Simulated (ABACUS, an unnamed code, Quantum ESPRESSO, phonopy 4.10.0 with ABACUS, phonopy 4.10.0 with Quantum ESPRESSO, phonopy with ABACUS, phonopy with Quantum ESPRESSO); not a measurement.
## Rb3HO (Pm-3m): zone-centre modes from displaced atoms

Is this structure of Rb3HO (Pm-3m) stable at the zone centre, and do the programs agree?

Main program and level: Quantum ESPRESSO 7.5; DFT PBEsol, scalar-relativistic, plane waves, PseudoDojo norm-conserving pseudopotentials (first level).

Report form: the programs' logs are mostly left out.

The structure was built from a prototype and need not be the compound's stable phase.

## (1) The starting structure

It takes space group Pm-3m (No. 221, cubic). The conventional cell has a = 5.548 Å, b = 5.548 Å, c = 5.548 Å, α = 90.00°, β = 90.00°, γ = 90.00°. Nearest to H lie 12 Rb at 3.92 Å. Nearest to O lie 6 Rb at 2.77 Å. Nearest to Rb lie 2 O at 2.77 Å. Farther neighbours and most contacts between anions are not listed.

## (2) A probe with smearing

A cheap run with smearing and empty bands tells whether the crystal has a gap, which sets the smearing width and the k meshes later on.

This step: DFT PBEsol, scalar-relativistic, plane waves, PAW; PAW set soft_1 (unnamed code).

Input file input.yaml:

```yaml
crystal:
  lattice:
    - [5.548, 0.0, 0.0]
    - [0.0, 5.548, 0.0]
    - [0.0, 0.0, 5.548]
  atoms:
    - { symbol: H, position: [0.0, 0.0, 0.0] }
    - { symbol: O, position: [0.5, 0.5, 0.5] }
    - { symbol: Rb, position: [0.5, 0.5, 0.0] }
    - { symbol: Rb, position: [0.5, 0.0, 0.5] }
    - { symbol: Rb, position: [0.0, 0.5, 0.5] }
kpoints:
  mp_grid: { grid: [4, 4, 4] }
hamiltonian:
  xc: pbesol
  pseudopotentials: { kind: paw, paw: { folder: soft_1 }, xc_functional: pbe }
scf:
  occupations: { method: gaussian, width: 0.1 }
output:
  forces: true
  stress: true
  eigenvalues: true
```

The run is started by

```sh
dft run input.yaml --threads 2 --pin off --max-ram 5120MiB --backend cpu --events-out ev --progress --plain --runs-dir out
```

Wall time 1.1 s (2 threads of Intel Xeon Platinum 8488C (Sapphire Rapids), shared host); peak memory 0.41 GiB.

Worked out from the results:

```yaml
pressure: -1.106 GPa
gap_on_the_k_mesh: 1.133 eV
volume_per_atom: 34.15 Å³
```

A gap of 1.1 eV opens on this mesh, so the crystal is taken as an insulator; the start stands at -1.1 GPa.

## (3) The level's own cell, Quantum ESPRESSO PBEsol

A level has its own equilibrium cell, which is sought here. Plane waves with PseudoDojo NC potentials: the basis doesn't move with the atoms and converges with the cutoff.

This step: DFT PBEsol, scalar-relativistic, plane waves, PseudoDojo norm-conserving pseudopotentials (Quantum ESPRESSO 7.5).

Input file relax.py:

```python
import os
import numpy as np
from ase.io import read, write
from ase.calculators.espresso import Espresso, EspressoProfile
from ase.constraints import FixSymmetry
from ase.optimize import BFGS
from ase.filters import FrechetCellFilter

def calculator(label):
    return Espresso(profile=EspressoProfile(command='mpirun -n 2 pw.x -nk 2', pseudo_dir=os.path.abspath('pseudo')), directory=label,
                    pseudopotentials={'H': 'H.upf', 'O': 'O.upf', 'Rb': 'Rb.upf'}, kpts=(4, 4, 4),
                    input_data=dict(ecutwfc=88.0, ecutrho=352.0, occupations='smearing', smearing='gaussian', degauss=0.002, conv_thr=1e-10,
                                    mixing_beta=0.7, electron_maxstep=200, tprnfor=True, tstress=True))

atoms = read('POSCAR')
atoms.set_constraint(FixSymmetry(atoms, symprec=1e-3))
atoms.calc = calculator('relax')
opt = BFGS(FrechetCellFilter(atoms), trajectory='relax.traj')
if not opt.run(fmax=0.002, steps=80):
    raise RuntimeError('relaxation not converged')
print('cell', atoms.cell.cellpar().round(4), 'volume per atom', round(atoms.get_volume() / len(atoms), 4))
```

Input file POSCAR:

```
H  O  Rb
 1.0000000000000000
     5.5480000000000000    0.0000000000000000    0.0000000000000000
     0.0000000000000000    5.5480000000000000    0.0000000000000000
     0.0000000000000000    0.0000000000000000    5.5480000000000000
 H   O   Rb 
   1   1   3
Direct
  0.0000000000000000  0.0000000000000000  0.0000000000000000
  0.5000000000000000  0.5000000000000000  0.5000000000000000
  0.5000000000000000  0.5000000000000000  0.0000000000000000
  0.5000000000000000  0.0000000000000000  0.5000000000000000
  0.0000000000000000  0.5000000000000000  0.5000000000000000
```

The run is started by

```sh
python relax.py
```

Step by step:

```csv
step,energy less that of the first step (eV),volume (Å³)
1,0.0000,170.77
2,-0.0023,170.42
3,-0.0455,157.10
4,-0.0460,158.40
5,-0.0460,158.28
```

```csv
"conventional cell, symmetrised",before,after,change
a (Å),5.548,5.409,-2.5 %
b (Å),5.548,5.409,-2.5 %
c (Å),5.548,5.409,-2.5 %
volume (Å³/atom),34.15,31.66,-7.3 %
```

Final coordinates:

```
CELL_PARAMETERS angstrom
5.40936 0.00000 0.00000
0.00000 5.40936 0.00000
0.00000 0.00000 5.40936
ATOMIC_POSITIONS crystal
H 0.00000 0.00000 0.00000
O 0.50000 0.50000 0.50000
Rb 0.50000 0.50000 0.00000
Rb 0.50000 0.00000 0.50000
Rb 0.00000 0.50000 0.50000
```

Worked out from the results:

```yaml
volume_per_atom: 31.66 Å³
```

The cutoff is raised for this step, since the stress converges more slowly than the forces and a low one would shrink the cell.

## (4) Forces on displaced atoms, Quantum ESPRESSO PBEsol (own cell)

At the zone centre all cells move alike, so single atoms of the unit cell are moved, by 0.02 Å along the few directions that symmetry leaves unlike.

Input file forces.py:

```python
import os
import numpy as np
from ase.io import read, write
from ase.calculators.espresso import Espresso, EspressoProfile
from glob import glob

def calculator(label):
    return Espresso(profile=EspressoProfile(command='mpirun -n 2 pw.x -nk 2', pseudo_dir=os.path.abspath('pseudo')), directory=label,
                    pseudopotentials={'H': 'H.upf', 'O': 'O.upf', 'Rb': 'Rb.upf'}, kpts=(4, 4, 4),
                    input_data=dict(ecutwfc=72.0, ecutrho=288.0, occupations='smearing', smearing='gaussian', degauss=0.002, conv_thr=1e-10,
                                    mixing_beta=0.7, electron_maxstep=200, tprnfor=True, tstress=False))

forces = []
for name in sorted(glob('POSCAR-*')):
    atoms = read(name, format='vasp')
    atoms.calc = calculator(name.replace('POSCAR', 'disp'))
    forces.append(atoms.get_forces())
    print(name, 'energy', round(atoms.get_potential_energy(), 6), 'eV  largest force', round(float(abs(forces[-1]).max()), 5), 'eV/A', flush=True)
np.save('forces.npy', np.array(forces))
```

Input file POSCAR:

```
H  O  Rb
 1.0000000000000000
     5.4093627000000009    0.0000000000000000    0.0000000000000000
     0.0000000000000000    5.4093627000000009    0.0000000000000000
     0.0000000000000000    0.0000000000000000    5.4093627000000009
 H   O   Rb 
   1   1   3
Direct
  0.0000000000000000  0.0000000000000000  0.0000000000000000
  0.5000000000000000  0.5000000000000000  0.5000000000000000
  0.5000000000000000  0.5000000000000000  0.0000000000000000
  0.5000000000000000  0.0000000000000000  0.5000000000000000
  0.0000000000000000  0.5000000000000000  0.5000000000000000
```

Input file displace.py:

```python
import phonopy
from phonopy.interface.calculator import read_crystal_structure, write_supercells_with_displacements

cell, info = read_crystal_structure('POSCAR', interface_mode='vasp')
ph = phonopy.Phonopy(cell, supercell_matrix=[1, 1, 1], primitive_matrix='P')
ph.generate_displacements(distance=0.02)
write_supercells_with_displacements('vasp', ph.supercell, ph.supercells_with_displacements)
ph.save('phonopy_disp.yaml')
print(len(ph.supercells_with_displacements), 'displaced supercells of', len(ph.supercell), 'atoms')
```

The run is started by

```sh
python displace.py
python forces.py
```

The largest force components lie between 0.0056 and 0.050 eV/Å.

## (5) From forces to phonons, Quantum ESPRESSO PBEsol (own cell)

Forces over shifts give the constants, symmetry fills in the rest, and the drift of the forces is removed so that the acoustic modes vanish at Γ.

Input file phonons.py:

```python
import numpy as np
import phonopy

ph = phonopy.load('phonopy_disp.yaml', produce_fc=False, is_nac=False)
f = np.load('forces.npy')
ph.forces = f - f.mean(axis=1, keepdims=True)
ph.produce_force_constants()
ph.symmetrize_force_constants()
ph.run_qpoints([[0, 0, 0]])
print('THz', np.round(ph.qpoints.frequencies[0], 3))
ph.set_irreps([0, 0, 0], degeneracy_tolerance=0.05)
ph.show_irreps()
```

The run is started by

```sh
python phonons.py
```

Numbers from this step:

```
highest optical zone-centre mode (no LO-TO term) : 198.1 cm⁻¹
lowest optical zone-centre mode                  : -155.1 cm⁻¹
```

No LO-TO term; unit eigenvectors of the mass-weighted matrix. The modes at Γ (shares of kinetic energy by element, %) (negative means imaginary):

```
mode  frequency (cm⁻¹)  symmetry  H %  O %  Rb %
   1            -155.1       T1u   69   11    20
   2            -155.1       T1u   69   11    20
   3            -155.1       T1u   69   11    20
   4             -19.4       T2u    0    0   100
   5             -19.4       T2u    0    0   100
   6             -19.4       T2u    0    0   100
   7               0.0       T1u    0    6    94
   8               0.0       T1u    0    6    94
   9               0.0       T1u    0    6    94
  10             131.8       T1u   25    1    74
  11             131.8       T1u   25    1    74
  12             131.8       T1u   25    1    74
  13             198.1       T1u    7   82    12
  14             198.1       T1u    7   82    12
  15             198.1       T1u    7   82    12
```

Displacements in mode 1 (-155.1 cm⁻¹), the largest set to 1:
```
H1   0.00  0.06  1.00
O2   0.00  0.01  0.10
Rb3  0.00  0.00  0.04
Rb4  0.00  0.00 -0.03
Rb5  0.00  0.00 -0.03
```

Displacements in mode 11 (131.8 cm⁻¹), the largest set to 1:
```
H1  -0.01 -0.12 -1.00
O2   0.00  0.01  0.06
Rb3  0.00 -0.01  0.15
Rb4  0.00  0.02 -0.08
Rb5  0.00 -0.01 -0.08
```

The lowest optical mode at Γ is imaginary, 155i cm⁻¹.

## (6) Relaxing the cell, ABACUS PBEsol

This step: DFT PBEsol, scalar-relativistic, plane waves, PseudoDojo norm-conserving pseudopotentials (ABACUS 3.10.1).

Input file relax.py:

```python
import os
import numpy as np
from ase.io import read, write
import re
import subprocess
from ase.calculators.calculator import Calculator, all_changes
from ase.data import atomic_masses, atomic_numbers
from ase.units import Bohr, GPa
from ase.constraints import FixSymmetry
from ase.optimize import BFGS
from ase.filters import FrechetCellFilter

INPUT = """INPUT_PARAMETERS
calculation scf
basis_type pw
dft_functional pbesol
ecutwfc 88.0
pseudo_dir ../pseudo
smearing_method gauss
smearing_sigma 0.002
scf_thr 1e-10
scf_nmax 200
mixing_type broyden
mixing_beta 0.5
symmetry 1
cal_force 1
cal_stress 1
"""
KPT = "K_POINTS\n0\nGamma\n4 4 4 0 0 0\n"


class Abacus(Calculator):
    implemented_properties = ['energy', 'free_energy', 'forces', 'stress']

    def calculate(self, atoms=None, properties=None, system_changes=all_changes):
        super().calculate(atoms, properties, system_changes)
        a, d = self.atoms, self.directory
        elements = list(dict.fromkeys(a.symbols))
        stru = 'ATOMIC_SPECIES\n' + ''.join(f'{e} {atomic_masses[atomic_numbers[e]]:.4f} {e}.upf\n' for e in elements)
        stru += f'\nLATTICE_CONSTANT\n{1 / Bohr:.10f}\n\nLATTICE_VECTORS\n' + ''.join('%.10f %.10f %.10f\n' % tuple(v) for v in a.cell)
        stru += '\nATOMIC_POSITIONS\nDirect\n'
        for e in elements:
            x = a.get_scaled_positions(wrap=False)[a.symbols == e]
            stru += f'\n{e}\n0.0\n{len(x)}\n' + ''.join('%.10f %.10f %.10f 1 1 1\n' % tuple(v) for v in x)
        os.makedirs(d, exist_ok=True)
        for name, text in (('INPUT', INPUT), ('KPT', KPT), ('STRU', stru)):
            open(f'{d}/{name}', 'w').write(text)
        subprocess.run('abacus > abacus.out', shell=True, cwd=d, check=True)
        log = open(f'{d}/OUT.ABACUS/running_scf.log').read()
        if 'convergence has not been achieved' in log:
            raise RuntimeError('SCF not converged')
        rows = lambda head, n, k: np.array([l.split()[-3:] for l in log.split(head)[-1].split('\n') if len(l.split()) == k and re.search(r'\d\.\d', l)][:n], float)
        self.results['energy'] = self.results['free_energy'] = float(re.findall(r'!FINAL_ETOT_IS\s+(\S+)', log)[-1])
        self.results['forces'] = rows('TOTAL-FORCE (eV/Angstrom)', len(a), 4)
        if 'TOTAL-STRESS' in log:
            self.results['stress'] = -rows('TOTAL-STRESS (KBAR)', 3, 3).flat[[0, 4, 8, 5, 2, 1]] * 0.1 * GPa


def calculator(label):
    return Abacus(directory=label)

atoms = read('POSCAR')
atoms.set_constraint(FixSymmetry(atoms, symprec=1e-3))
atoms.calc = calculator('relax')
opt = BFGS(FrechetCellFilter(atoms), trajectory='relax.traj')
if not opt.run(fmax=0.002, steps=80):
    raise RuntimeError('relaxation not converged')
print('cell', atoms.cell.cellpar().round(4), 'volume per atom', round(atoms.get_volume() / len(atoms), 4))
```

POSCAR is that of step 4.

The run is started by

```sh
OMP_NUM_THREADS=2 python relax.py
```

No atom moved by 0.005 Å in the relaxation.

Its volume is that of the first level within 0.05 %. The cutoff is raised for this step, since the stress converges more slowly than the forces and a low one would shrink the cell.

## (7) Displaced cells, ABACUS PBEsol (own cell)

Input file forces.py:

```python
import os
import numpy as np
from ase.io import read, write
import re
import subprocess
from ase.calculators.calculator import Calculator, all_changes
from ase.data import atomic_masses, atomic_numbers
from ase.units import Bohr, GPa
from glob import glob

INPUT = """INPUT_PARAMETERS
calculation scf
basis_type pw
dft_functional pbesol
ecutwfc 72.0
pseudo_dir ../pseudo
smearing_method gauss
smearing_sigma 0.002
scf_thr 1e-10
scf_nmax 200
mixing_type broyden
mixing_beta 0.5
symmetry 1
cal_force 1
cal_stress 0
"""
KPT = "K_POINTS\n0\nGamma\n4 4 4 0 0 0\n"


class Abacus(Calculator):
    implemented_properties = ['energy', 'free_energy', 'forces', 'stress']

    def calculate(self, atoms=None, properties=None, system_changes=all_changes):
        super().calculate(atoms, properties, system_changes)
        a, d = self.atoms, self.directory
        elements = list(dict.fromkeys(a.symbols))
        stru = 'ATOMIC_SPECIES\n' + ''.join(f'{e} {atomic_masses[atomic_numbers[e]]:.4f} {e}.upf\n' for e in elements)
        stru += f'\nLATTICE_CONSTANT\n{1 / Bohr:.10f}\n\nLATTICE_VECTORS\n' + ''.join('%.10f %.10f %.10f\n' % tuple(v) for v in a.cell)
        stru += '\nATOMIC_POSITIONS\nDirect\n'
        for e in elements:
            x = a.get_scaled_positions(wrap=False)[a.symbols == e]
            stru += f'\n{e}\n0.0\n{len(x)}\n' + ''.join('%.10f %.10f %.10f 1 1 1\n' % tuple(v) for v in x)
        os.makedirs(d, exist_ok=True)
        for name, text in (('INPUT', INPUT), ('KPT', KPT), ('STRU', stru)):
            open(f'{d}/{name}', 'w').write(text)
        subprocess.run('abacus > abacus.out', shell=True, cwd=d, check=True)
        log = open(f'{d}/OUT.ABACUS/running_scf.log').read()
        if 'convergence has not been achieved' in log:
            raise RuntimeError('SCF not converged')
        rows = lambda head, n, k: np.array([l.split()[-3:] for l in log.split(head)[-1].split('\n') if len(l.split()) == k and re.search(r'\d\.\d', l)][:n], float)
        self.results['energy'] = self.results['free_energy'] = float(re.findall(r'!FINAL_ETOT_IS\s+(\S+)', log)[-1])
        self.results['forces'] = rows('TOTAL-FORCE (eV/Angstrom)', len(a), 4)
        if 'TOTAL-STRESS' in log:
            self.results['stress'] = -rows('TOTAL-STRESS (KBAR)', 3, 3).flat[[0, 4, 8, 5, 2, 1]] * 0.1 * GPa


def calculator(label):
    return Abacus(directory=label)

forces = []
for name in sorted(glob('POSCAR-*')):
    atoms = read(name, format='vasp')
    atoms.calc = calculator(name.replace('POSCAR', 'disp'))
    forces.append(atoms.get_forces())
    print(name, 'energy', round(atoms.get_potential_energy(), 6), 'eV  largest force', round(float(abs(forces[-1]).max()), 5), 'eV/A', flush=True)
np.save('forces.npy', np.array(forces))
```

POSCAR is that of step 6.

displace.py is that of step 4.

The run is started by

```sh
python displace.py
OMP_NUM_THREADS=2 python forces.py
```

Worked out from the results:

```
net force left over, by displaced cell : 0, 0, 0 eV/Å
```

The largest force components lie between 0.0056 and 0.050 eV/Å.

## (8) From forces to phonons, ABACUS PBEsol (own cell)

phonons.py is that of step 5.

The run is started by

```sh
python phonons.py
```

Worked out from the results:

```yaml
lowest_optical_zone_centre_mode: -155.2 cm⁻¹
```

No LO-TO term; unit eigenvectors of the mass-weighted matrix. Modes at Γ, with each element's share of the kinetic energy (negative means imaginary):

```csv
mode,frequency (cm⁻¹),symmetry,H %,O %,Rb %
1,-155.2,T1u,69,11,20
2,-155.2,T1u,69,11,20
3,-155.2,T1u,69,11,20
4,-19.5,T2u,0,0,100
5,-19.5,T2u,0,0,100
6,-19.5,T2u,0,0,100
7,0.0,T1u,0,6,94
8,0.0,T1u,0,6,94
9,0.0,T1u,0,6,94
10,131.8,T1u,24,1,74
11,131.8,T1u,24,1,74
12,131.8,T1u,24,1,74
13,198.1,T1u,7,82,12
14,198.1,T1u,7,82,12
15,198.1,T1u,7,82,12
```

The highest optical mode goes from 198.1 cm⁻¹ in the first level to 198.1 cm⁻¹ in its own cell, of the same volume.

## (9) Side by side: Quantum ESPRESSO PBEsol PseudoDojo 72 (own cell) and ABACUS PBEsol PseudoDojo 72 (own cell)

Modes are matched by rank at each shared wavevector, so modes of unlike symmetry can be paired where their order differs.

Worked out from the results:

```
root-mean-square difference : 0.04 cm⁻¹
largest difference          : 0.04 cm⁻¹
```

Mode numbers are those of the first run; the acoustic modes at Γ are left out. Frequencies side by side, by row:

```
q (reciprocal lattice)  mode  Quantum ESPRESSO PBEsol PseudoDojo 72 (own cell) (cm⁻¹)  ABACUS PBEsol PseudoDojo 72 (own cell) (cm⁻¹)
                 0 0 0     1                                                   -155.1                                         -155.2
                 0 0 0     2                                                   -155.1                                         -155.2
                 0 0 0     3                                                   -155.1                                         -155.2
                 0 0 0     4                                                   -19.43                                         -19.47
                 0 0 0     5                                                   -19.43                                         -19.47
                 0 0 0     6                                                   -19.43                                         -19.47
                 0 0 0    10                                                    131.8                                          131.8
                 0 0 0    11                                                    131.8                                          131.8
                 0 0 0    12                                                    131.8                                          131.8
                 0 0 0    13                                                    198.1                                          198.1
                 0 0 0    14                                                    198.1                                          198.1
                 0 0 0    15                                                    198.1                                          198.1
```

The largest difference on the solved modes is 0.04 cm⁻¹, 0.020 % of the first level's highest frequency.

## (10) All levels side by side

Results are set side by side.

Optical modes at the zone centre, no LO-TO term. Levels:

```
                                           level  volume (Å³/atom)  highest (cm⁻¹)  median (cm⁻¹)  lowest optical (cm⁻¹)  imaginary modes
Quantum ESPRESSO PBEsol PseudoDojo 72 (own cell)             31.66           198.1           56.2                 -155.1                6
          ABACUS PBEsol PseudoDojo 72 (own cell)             31.66           198.1           56.1                 -155.2                6
```

The highest mode spans 198.1 to 198.1 cm⁻¹ over the rows.

## (11) What came out

- space group after relaxation: Pm-3m
- highest and lowest optical mode, Quantum ESPRESSO PBEsol PseudoDojo 72 (own cell): 198 and -155 cm⁻¹
- highest and lowest optical mode, ABACUS PBEsol PseudoDojo 72 (own cell): 198 and -155 cm⁻¹
- highest optical zone-centre mode (no LO-TO term) (first level): 198.1 cm⁻¹

With Quantum ESPRESSO PBEsol the optical modes of Rb3HO at the zone centre run from 155i to 198 cm⁻¹, so the structure is a saddle point at this level. Without the LO-TO term the highest polar mode is the transverse one. Each in its own relaxed cell, ABACUS PBEsol PseudoDojo 72 misses Quantum ESPRESSO PBEsol PseudoDojo 72 by 0.020 % of its highest frequency (root mean square). Imaginary modes count as negative numbers here; near zero a small change of the force constants moves a frequency far, so these shares overstate differences in soft modes and another measure could rank the levels otherwise. Where modes are paired by rank, a crossing of modes can hide larger changes than these shares show. Every level has imaginary modes at the zone centre, so this structure is a saddle point. No LO-TO term was added to the displaced-cell results, so polar modes near Γ lack their splitting. These are harmonic frequencies at zero temperature: anharmonic shifts and linewidths and thermal expansion are left out. The unnamed code's run uses PAW files made for PBE under another functional. The structure is a hypothetical one, built on a prototype.

[Host names and launcher messages were left out of these logs when they were recorded.]

[Logs are printed without paths, hosts, clocks, repeated set-up lines and the standing remarks that a program may print on its own settings, such as how far it seeks lower states.]

[Hosts, paths, dates, database ids (printed as entryN), source tags and the programs' standing remarks are cut or masked in the printed files.]
